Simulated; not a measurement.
# Photoemission of amorphous Li3PO4

Wanted: XPS lines and valence band of amorphous Li3PO4, from a random start taken through short hot and cool dynamics.

Calculated with an electronic-structure code; DFT, PBE, plane-wave PAW, scalar-relativistic; PAW set soft_1.

Most raw output is cut from this account.

## (1) The structure

The cell holds 40 atoms: 15 Li, 5 P and 20 O. Its edges and angles: a = 7.589 Å, b = 7.589 Å, c = 7.589 Å, α = 90.0°, β = 90.0°, γ = 90.0°. How the cell was made: glass; density 2.2 g/cm³; hottest run set to 2400 K; random start, relaxed, three short dynamics runs, relaxed.

## (2) Relaxation

Random starting positions are first pushed apart, with loose settings.

input.yaml reads:

```yaml
crystal:
  lattice:
    - [7.5885519432, 0.0, 0.0]
    - [0.0, 7.5885519432, 0.0]
    - [0.0, 0.0, 7.5885519432]
  atoms:
    - { symbol: Li, position: [0.3269722766, 0.9872768433, 0.3187108385] }
    - { symbol: Li, position: [0.7885489358, 0.8698965117, 0.3910848065] }
    - { symbol: Li, position: [0.4378818731, 0.3727489031, 0.1069535965] }
    - { symbol: Li, position: [0.1847315568, 0.1938645489, 0.8138276702] }
    - { symbol: Li, position: [0.6042722961, 0.6468580271, 0.9113563804] }
    - { symbol: Li, position: [0.0167820523, 0.1815539374, 0.3946685813] }
    - { symbol: Li, position: [0.3933107101, 0.6167279444, 0.4522665288] }
    - { symbol: Li, position: [0.8913654204, 0.6011123337, 0.6586733537] }
[... 28 atom lines left out ...]
    - { symbol: O, position: [0.1181645906, 0.777591305, 0.6289447041] }
    - { symbol: O, position: [0.094490514, 0.5728707115, 0.184656783] }
    - { symbol: O, position: [0.2241980316, 0.2778640178, 0.2068200878] }
    - { symbol: O, position: [0.399706257, 0.2213691773, 0.8730124409] }
kpoints:
  mp_grid: { grid: [1, 1, 1] }
scf:
  occupations: { method: fermi_dirac, width: 0.1 }
  n_extra_bands: 26
hamiltonian:
  xc: pbe
  pseudopotentials: { kind: paw, paw: { folder: soft_1 } }
output:
  forces: true
basis:
  ecutwfc: 320
relax:
  f_tol: 0.2
  max_steps: 25
```

Launch:

```bash
dft run input.yaml --threads 8 --pin off --max-ram 23552MiB --backend cpu --events-out ev --progress --plain --runs-dir out
```

Run time: 40 s. Hardware: 8 threads of Arm Neoverse N1, shared host; peak memory 0.42 GiB.

The program's message: “Error: geometry relaxation did not converge after 25 steps: max|allowed force component| = 1.10e0 eV/Å (threshold 2.0e-1). Raise `relax.max_steps` over both its present limit and 25, loosen `relax.f_t …”

## (3) Dynamics at 2400 K

A short run with the thermostat set to 2400 K, starting from rest and too brief to equilibrate, lets the random network rearrange; the cutoff and mesh are cut down, since only a plausible structure is wanted. It starts from the last accepted geometry of the run before, which hadn't met its force target.

input.yaml reads:

```yaml
crystal:
  lattice:
    - [7.5885519432, 0.0, 0.0]
    - [0.0, 7.5885519432, 0.0]
    - [0.0, 0.0, 7.5885519432]
  atoms:
    - { symbol: Li, position: [0.2595565, 0.94979082, 0.48629647] }
    - { symbol: Li, position: [0.72579367, 0.90965563, 0.49697136] }
    - { symbol: Li, position: [0.40443579, 0.39574375, -0.02414848] }
    - { symbol: Li, position: [0.26457327, 0.12956714, 0.85303626] }
    - { symbol: Li, position: [0.68271497, 0.64085336, 0.86877155] }
    - { symbol: Li, position: [-0.00663473, 0.28542705, 0.42996372] }
    - { symbol: Li, position: [0.57814245, 0.5910967, 0.48621766] }
    - { symbol: Li, position: [0.93562369, 0.68656287, 0.62639474] }
[... 28 atom lines left out ...]
    - { symbol: O, position: [0.0769608, 0.66995509, 0.8379716] }
    - { symbol: O, position: [0.03344129, 0.64715851, 0.1974631] }
    - { symbol: O, position: [0.20106287, 0.1585537, 0.32525639] }
    - { symbol: O, position: [0.50268326, 0.18064461, 0.90888803] }
kpoints:
  mp_grid: { grid: [1, 1, 1] }
scf:
  occupations: { method: fermi_dirac, width: 0.1 }
  n_extra_bands: 26
hamiltonian:
  xc: pbe
  pseudopotentials: { kind: paw, paw: { folder: soft_1 } }
output:
  forces: true
basis:
  ecutwfc: 320
md:
  timestep: 1.5
  n_steps: 495
  ensemble: nvt_langevin
  temperature: 2400
  seed: 2
```

The job ended after 12 min (8 threads; peak memory 0.48 GiB).

Rows from the run:

```tsv
time (fs)	T (K)	potential (meV/atom)
0.0	0	0.0
49.5	865	96.2
99.0	1800	96.2
148.5	2157	150.9
198.0	1919	200.2
247.5	2515	170.2
297.0	2649	117.9
346.5	2282	40.1
396.0	2147	29.1
445.5	2342	-67.2
495.0	1995	-72.8
544.5	2701	-62.4
594.0	2682	-83.5
643.5	2648	-123.4
693.0	2366	-104.5
742.5	2398	-185.3
```

Mean square displacement at the end: Li 8.3 Å², P 1.9 Å², O 2.9 Å².

Positions (Å) and forces (eV/Å) at 742.5 fs:

```xyz
40
Lattice="7.589 0.000 0.000 0.000 7.589 0.000 0.000 0.000 7.589" Properties=species:S:1:pos:R:3:forces:R:3 pbc="T T T"
Li    2.063    5.625    2.289    1.285   -0.326    0.161
Li    4.094    8.942    3.655    0.531    0.480   -0.669
Li    0.435    3.903    1.392    2.140    1.244    2.265
Li    4.952    1.417    6.888   -1.769    0.253   -0.588
Li    5.575    6.041    5.118    0.414    1.189    0.227
Li    1.786    0.074    3.097   -0.908    0.628   -0.309
Li    0.753    3.793    4.143    0.043    0.126    0.532
Li    7.835    6.919    7.756    0.558   -0.618   -0.033
Li    2.316   11.520    6.688    1.280    0.319    0.220
Li    5.312    3.223    1.011   -0.768   -0.966    0.959
Li    7.363    1.002   -1.585    0.027   -0.800   -0.707
Li    3.972    4.162    3.105    0.142    0.063    0.131
Li    9.665    9.328    6.195    0.358   -0.674   -0.511
Li    5.099    3.962    5.458   -1.102   -1.118    0.083
Li    3.705    6.079    0.014   -0.069   -0.421    0.590
P    -0.950    6.647    2.931    6.484   -2.231   -1.996
P     2.795    2.452    1.683   -0.883   -0.782   -3.122
P     7.392    3.912    6.732    0.285    1.676   -5.274
P     2.866    6.583    4.965   -0.455    3.088    5.937
P     5.509    7.772    1.581   -2.269    5.070   -4.721
O     2.919    3.064    5.172    1.908   -0.859   -1.275
O    -1.288    5.210    2.757   -3.665   -2.653    2.020
O     3.183    2.133    7.585   -0.972    0.781    4.192
O     6.979   -0.216    4.206   -1.173   -0.071    0.149
O     2.124    5.614    4.220   -4.286   -5.477   -3.750
O     0.050    2.733    5.627    1.622   -0.179    2.615
O     6.343    8.171    7.518   -0.259   -2.298    3.311
O     4.136    4.517    1.206   -1.433    0.897    0.478
O     3.643    7.283    3.864    0.619    1.387   -0.390
O     5.542    1.567    2.316    0.081   -1.225   -0.669
O     0.858    4.891   -0.345    1.374    0.026   -0.669
O     2.586    4.351    1.011    1.727   -0.554    1.444
O     4.039    7.464    1.058    2.679   -0.301    1.529
O     3.866    5.795    5.881    0.722    0.293   -0.131
O     6.862    3.485    8.055   -3.814   -2.589   -1.431
O     1.746   -0.121    5.918    2.818   -1.040   -1.971
O    -0.865    4.796    5.615   -2.045    0.405    1.190
O     0.554    6.232    2.078   -2.146    3.901    0.219
O     1.360    1.951    2.240    1.587    0.995   -1.220
O     4.286    2.156    5.147   -0.667    2.359    1.185
```

From the last frames. The pair distribution g(r) by r; read off at these points:

```tsv
r (Å)	O–O	O–Li	O–P	Li–Li	Li–P
0.03	0	0	0	0	0
0.23	0	0	0	0	0
0.43	0	0	0	0	0
0.63	0	0	0	0	0
0.90	0	0	0	0	0
1.10	0	0	0	0	0
1.29	0	0	0	0	0
1.49	0.293	0.196	6.74	0	0
1.69	0	2.36	2.05	0	0
1.89	0	2.07	0.183	0	0
2.16	0	1.87	0.281	1.12	0
2.36	0.884	1.14	0	0.628	1.41
2.49	1.37	1.27	0.845	0.845	1.83
2.56	1.15	0.768	0	2.49	0.668
2.62	1.62	0.983	0	1.27	1.78
2.76	0.776	0.575	0	0.613	4.02
2.89	1.77	0.366	0.471	0.907	1.15
2.95	1.76	0.725	1.27	1.73	3.30
3.15	0.757	0.899	0.592	0.819	0.614
3.35	1.89	0.737	1.05	1.19	1.16
3.42	1.12	0.616	0.672	1.34	1.57
3.62	1.12	1.22	1.25	1.16	0.933
3.82	0.898	1.63	0.943	0.559	1.02
4.02	0.548	1.33	0.974	0.793	0.379
4.08	1.47	1.24	1.41	0.837	0.419
4.22	1.14	1.10	1.07	1.11	0.982
4.42	0.856	0.974	1.28	0.537	0.492
4.68	0.777	0.986	0.896	0.850	0.558
4.88	0.811	0.733	1.10	1.27	0.733
5.08	1.00	1.22	0.888	0.812	1.01
5.28	1.22	1.05	0.869	1.15	1.10
```

Beyond half the shortest lattice vector, 3.8 Å, g(r) counts periodic images.

Numbers from this step:

| Item | Value |
| --- | --- |
| free energy | -18211.6065 eV |
| Fermi energy | 4.889 eV |
| gap by band count | 2.742 eV |
| symmetry operations | 1 |

## (4) Dynamics at 1320 K

A short run with the thermostat set to 1320 K, starting from rest and too brief to equilibrate, lets it settle further; the cutoff and mesh are cut down, since only a plausible structure is wanted.

input.yaml reads:

```yaml
crystal:
  lattice:
    - [7.5885519432, 0.0, 0.0]
    - [0.0, 7.5885519432, 0.0]
    - [0.0, 0.0, 7.5885519432]
  atoms:
    - { symbol: Li, position: [0.2718440158, 0.7411942954, 0.3016855276] }
    - { symbol: Li, position: [0.5395293176, 1.1784044801, 0.481597394] }
    - { symbol: Li, position: [0.0573189464, 0.5143055945, 0.1834344265] }
    - { symbol: Li, position: [0.6525430348, 0.1867831293, 0.9077357133] }
    - { symbol: Li, position: [0.7346516681, 0.7960172995, 0.6744201966] }
    - { symbol: Li, position: [0.2353471436, 0.0097385406, 0.408150343] }
    - { symbol: Li, position: [0.0991981416, 0.4997745978, 0.5460182511] }
    - { symbol: Li, position: [1.0325348943, 0.9117317692, 1.0220480852] }
[... 28 atom lines left out ...]
    - { symbol: O, position: [-0.1139443808, 0.6320595476, 0.7399330004] }
    - { symbol: O, position: [0.0730470668, 0.8212128089, 0.2738519401] }
    - { symbol: O, position: [0.1792819409, 0.2570547937, 0.2951926308] }
    - { symbol: O, position: [0.5647827685, 0.2841645943, 0.6783084185] }
kpoints:
  mp_grid: { grid: [1, 1, 1] }
scf:
  occupations: { method: fermi_dirac, width: 0.1 }
  n_extra_bands: 26
hamiltonian:
  xc: pbe
  pseudopotentials: { kind: paw, paw: { folder: soft_1 } }
output:
  forces: true
basis:
  ecutwfc: 320
md:
  timestep: 1.5
  n_steps: 396
  ensemble: nvt_langevin
  temperature: 1320
  seed: 2
```

Run time: 7.4 min. Hardware: 8 threads; peak memory 0.47 GiB; 47 min of CPU time.

Rows from the run:

```tsv
time (fs)	T (K)	potential (meV/atom)
0.0	0	0.0
39.0	1317	-148.3
79.5	1193	-147.1
118.5	1325	-118.6
159.0	1384	-130.7
198.0	1683	-205.2
237.0	1789	-252.7
277.5	1717	-249.5
316.5	1395	-241.3
357.0	1384	-286.1
396.0	1241	-291.1
435.0	1106	-290.2
475.5	1078	-301.6
514.5	1316	-353.0
555.0	1034	-308.1
594.0	1110	-291.4
```

Mean square displacement at the end: Li 4.3 Å², P 0.31 Å², O 1.3 Å².

Positions (Å) and forces (eV/Å) at 594.0 fs:

```xyz
40
Lattice="7.589 0.000 0.000 0.000 7.589 0.000 0.000 0.000 7.589" Properties=species:S:1:pos:R:3:forces:R:3 pbc="T T T"
Li    3.113    6.803    2.077    0.440   -0.042   -0.748
Li    3.981    9.091    3.480   -0.076   -0.664    0.230
Li    0.743    5.316    2.770    0.684   -1.451    0.432
Li    2.749    1.383    6.643    0.242    0.015    0.211
Li    5.745   10.123    6.088    0.095   -0.534    0.449
Li   -0.869    2.628    3.549   -0.084   -0.140   -0.003
Li    0.265    6.902    4.932   -0.245    0.292   -0.962
Li    8.066    7.237    7.380    0.797   -0.451   -0.064
Li    3.021   12.720    7.254   -0.282   -0.381    0.278
Li    5.603    4.174    1.315   -0.624   -0.967   -0.122
Li    7.568    2.597    0.541    0.257   -0.339    0.447
Li    3.553    3.991    3.643    0.497   -0.125   -0.098
Li    9.122   11.187    4.637    0.138   -1.569    0.101
Li    4.925    4.877    5.499    1.340   -1.798    0.042
Li    5.653    6.908   -1.884   -0.238    0.656   -0.263
P    -1.515    6.853    2.500    1.594    5.408    2.186
P     2.200    3.088    1.779   -2.939    2.241   -1.474
P     7.473    4.462    6.466   -0.629    5.923   -3.926
P     2.635    6.502    4.844   -5.965    3.250    0.474
P     5.483    8.280    0.753    0.274    1.876   -0.263
O     3.938    3.046    5.681    0.996    0.038   -1.336
O    -2.275    5.637    2.183   -1.525   -1.262    0.932
O     1.966    2.115    8.212    0.243   -0.079   -0.265
O     5.658    0.186    3.809    1.135   -1.829   -2.421
O     1.741    5.257    4.462    2.103    2.206   -1.685
O     0.087    3.177    5.711   -0.108   -2.724    0.075
O     6.538    8.179    7.023   -2.341    0.051    1.912
O     3.181    4.317    1.570   -0.196   -0.680   -0.410
O     2.984    7.450    3.726    0.052   -0.601   -1.275
O     5.542    2.207    1.249    1.698   -0.953    0.151
O     1.177    5.078   -0.619   -0.417   -0.251    1.287
O     2.384    2.577    3.178    2.189   -1.673    2.166
O     3.976    8.108    0.479    0.656   -1.972   -0.328
O     3.744    6.071    5.669    4.413   -1.387    2.864
O     6.252    4.605    7.343   -0.633   -1.399    0.966
O     1.732   -0.122    5.852    0.681   -0.785   -0.986
O    -0.739    5.474    5.210   -0.171   -0.988    1.626
O     0.030    6.768    2.493   -0.994    1.244   -0.720
O     0.745    3.681    2.003   -1.800    0.329   -0.252
O     4.973    2.668    4.476   -1.257    1.512    0.775
```

The pair distribution g(r) has structure finer than the step of the table below, so its rows give means over 0.25 Å, whole bins alone (the curve runs from 0.0332 to 5.28 Å). Peaks (Å: height): O–O 2.556: 3.31, 3.220: 1.83, 3.818: 1.53, 5.013: 1.59; O–Li 1.826: 3.08, 1.959: 3.01, 4.216: 1.57, 4.482: 1.33; O–P 1.560: 18.0; Li–Li 2.291: 1.66, 2.756: 1.69, 2.955: 2.20, 3.220: 2.08; Li–P 2.623: 2.03, 2.955: 5.00, 3.220: 3.37, 5.146: 1.98.

From the last frames. Pair distribution g(r) against r; means over each step:

```tsv
r (Å)	O–O	O–Li	O–P	Li–Li	Li–P
1.00	0	0	0	0	0
1.25	0	0	0.0887	0	0
1.50	0.147	0.0107	8.69	0	0
1.75	0.119	2.24	1.58	0	0
2.00	0	2.48	0	0.0250	0
2.25	0.251	1.22	0	0.894	0.0582
2.50	2.02	0.836	0	0.665	1.24
2.75	1.27	0.735	0.142	1.01	1.94
3.00	1.05	0.719	0.759	1.44	3.18
3.25	1.46	0.985	0.682	1.62	2.23
3.50	0.891	0.821	1.06	1.06	0.820
3.75	1.32	0.993	0.874	1.06	0.496
4.00	0.720	1.07	1.43	0.956	0.498
4.25	0.629	1.34	1.39	0.732	0.527
4.50	0.717	1.07	1.17	0.781	0.578
4.75	0.961	0.879	1.16	0.674	0.981
5.00	1.26	0.955	0.796	1.11	0.914
```

Beyond half the shortest lattice vector, 3.8 Å, g(r) counts periodic images.

Numbers from this step:

```yaml
free_energy: -18223.2620 eV
fermi_energy: 4.624 eV
gap_by_band_count: 2.974 eV
```

## (5) Dynamics at 300 K

A short run with the thermostat set to 300 K, starting from rest and too brief to equilibrate, lets it settle further; the cutoff and mesh are cut down, since only a plausible structure is wanted.

input.yaml reads:

```yaml
crystal:
  lattice:
    - [7.5885519432, 0.0, 0.0]
    - [0.0, 7.5885519432, 0.0]
    - [0.0, 0.0, 7.5885519432]
  atoms:
    - { symbol: Li, position: [0.4102159816, 0.896502305, 0.2737534766] }
    - { symbol: Li, position: [0.5245867921, 1.1979282397, 0.458566288] }
    - { symbol: Li, position: [0.0979125491, 0.7005244963, 0.3650813656] }
    - { symbol: Li, position: [0.3622962341, 0.1821841531, 0.8754085877] }
    - { symbol: Li, position: [0.7570861485, 1.3340176461, 0.8022866489] }
    - { symbol: Li, position: [-0.1145331476, 0.3462546837, 0.4677329558] }
    - { symbol: Li, position: [0.0348965005, 0.9095136143, 0.6499254218] }
    - { symbol: Li, position: [1.0629008694, 0.9536753859, 0.9724758047] }
[... 28 atom lines left out ...]
    - { symbol: O, position: [-0.0973901539, 0.7213570445, 0.6865688388] }
    - { symbol: O, position: [0.0039608537, 0.8918412687, 0.3285461755] }
    - { symbol: O, position: [0.0981790629, 0.4850779119, 0.2639351877] }
    - { symbol: O, position: [0.6553906733, 0.3515882968, 0.5898281268] }
kpoints:
  mp_grid: { grid: [1, 1, 1] }
scf:
  occupations: { method: fermi_dirac, width: 0.1 }
  n_extra_bands: 26
hamiltonian:
  xc: pbe
  pseudopotentials: { kind: paw, paw: { folder: soft_1 } }
output:
  forces: true
basis:
  ecutwfc: 320
md:
  timestep: 1.5
  n_steps: 264
  ensemble: nvt_langevin
  temperature: 300
  seed: 2
```

The job ended after 4.2 min (8 threads; peak memory 0.45 GiB).

Rows from the run:

```tsv
time (fs)	T (K)	potential (meV/atom)
0.0	0	0.0
27.0	650	-106.0
52.5	521	-111.0
79.5	507	-115.8
105.0	377	-114.7
132.0	445	-122.8
159.0	385	-130.1
184.5	277	-128.6
211.5	399	-135.6
237.0	397	-128.6
264.0	416	-137.1
291.0	459	-145.3
316.5	422	-142.0
343.5	374	-154.3
369.0	255	-146.7
396.0	313	-155.6
```

Mean square displacement at the end: Li 1.1 Å², P 0.16 Å², O 0.38 Å².

Positions (Å) and forces (eV/Å) at 396.0 fs:

```xyz
40
Lattice="7.589 0.000 0.000 0.000 7.589 0.000 0.000 0.000 7.589" Properties=species:S:1:pos:R:3:forces:R:3 pbc="T T T"
Li    3.476    6.612    2.557   -0.260   -0.183   -0.424
Li    3.905    9.276    3.666    0.004    0.376   -0.464
Li    0.145    5.528    3.420    0.183   -0.010   -0.108
Li    2.506    1.466    7.243    0.354   -0.597   -0.025
Li    5.739   10.063    5.936   -0.343   -0.690   -0.241
Li   -0.829    2.601    3.186    0.040   -0.069   -0.067
Li   -0.144    7.301    6.426    0.003   -0.186   -0.061
Li    8.722    5.734    8.406    0.102    0.184    0.529
Li    2.351   11.923    6.783   -0.122   -0.296    0.351
Li    4.816    4.330    1.247   -0.095    0.120    0.257
Li    7.067    3.252    0.545    0.476   -0.540    1.099
Li    2.750    4.098    4.138    0.185   -0.127   -0.275
Li    9.142    9.600    4.869   -0.079   -0.120   -0.085
Li    4.519    4.713    5.966    0.647   -0.185   -0.421
Li    5.223    7.089   -2.970    1.131   -0.338    0.260
P    -1.272    7.237    2.195    1.403   -0.666   -0.768
P     1.773    3.427    1.713   -0.361    1.008    1.298
P     7.093    4.508    5.980   -1.091    1.519   -0.060
P     2.553    6.767    5.107   -0.378    0.245   -0.999
P     5.312    8.558    0.809   -0.845   -0.811   -0.494
O     3.206    2.858    5.725   -0.344    0.524   -0.102
O    -2.128    5.953    2.454   -0.157    0.167   -0.453
O     1.331    2.705    8.007    1.051   -0.661   -0.150
O     6.407    0.501    3.460   -0.337    1.014    1.364
O     1.967    5.877    3.914   -0.026    0.166    2.072
O    -0.097    3.314    5.072   -0.027   -0.169   -0.062
O     6.035    8.454    6.999   -0.370    0.682    0.575
O     2.676    4.688    1.441    1.047   -0.642   -1.181
O     3.588    7.588    4.260    0.038    0.256    0.489
O     5.487    2.326    1.573    0.242    0.644   -0.556
O     0.663    5.079   -0.790   -0.236    0.069   -0.476
O     2.449    2.594    2.829   -0.823   -0.101   -0.021
O     3.843    8.075    0.761    0.463    0.543    0.173
O     3.213    5.923    6.221    0.202   -0.064   -0.919
O     5.971    4.017    6.974   -0.187   -0.281    0.362
O     1.614    0.219    5.804   -0.435   -0.008   -0.430
O    -1.232    5.670    5.257    0.823   -0.018   -0.544
O     0.175    6.943    1.718   -1.117    0.031   -0.041
O     0.437    4.083    2.212   -0.779   -0.970    0.128
O     4.348    3.162    4.755    0.017    0.184    0.466
```

From the last frames. Table of pair distribution g(r) by r; read off at these points:

```tsv
r (Å)	O–O	O–Li	O–P	Li–Li	Li–P
0.03	0	0	0	0	0
0.23	0	0	0	0	0
0.43	0	0	0	0	0
0.63	0	0	0	0	0
0.90	0	0	0	0	0
1.10	0	0	0	0	0
1.29	0	0	0	0	0
1.49	0	0	5.57	0	0
1.69	0	0.304	0	0	0
1.89	0	5.12	0	0	0
2.16	0	3.19	0	0	0
2.36	0.412	0.471	0	0.314	0
2.56	3.31	0.401	0	1.60	3.61
2.76	1.29	0.575	0	2.38	1.61
2.95	1.16	0.125	0.825	2.13	3.00
3.15	2.01	0.548	0	0.994	3.69
3.42	1.51	0.970	1.01	0	3.28
3.62	1.32	1.35	0.0500	1.56	0.600
3.82	0.831	0.838	1.12	1.24	0.359
4.02	0.548	0.947	2.64	1.84	0.595
4.22	0.516	1.36	0.921	0.393	0
4.42	0.672	1.23	1.54	1.01	0.492
4.68	0.538	0.956	1.02	0.690	1.04
4.88	0.687	0.806	0.632	0.977	0.916
5.08	1.05	0.719	0.228	0.722	1.52
5.15	1.71	0.577	0.470	1.10	1.45
5.28	1.03	0.744	0.752	1.78	0.877
```

Beyond half the shortest lattice vector, 3.8 Å, g(r) counts periodic images.

Numbers from this step:

| Item | Value |
| --- | --- |
| free energy | -18229.4853 eV |
| Fermi energy | 5.088 eV |
| gap by band count | 4.117 eV |

[end of part 1 of 3]

[Logs are printed without paths, hosts, clocks, repeated set-up lines and the standing remarks that a program may print on its own settings, such as how far it seeks lower states.]

[Hosts, paths, dates, database ids (printed as entryN), source tags and the programs' standing remarks are cut or masked in the printed files.]

[Maps of the electrostatic potential energy from the program leave out the sawtooth potential of an applied field or a dipole correction, so their vacuum need not be flat; work functions include it.]
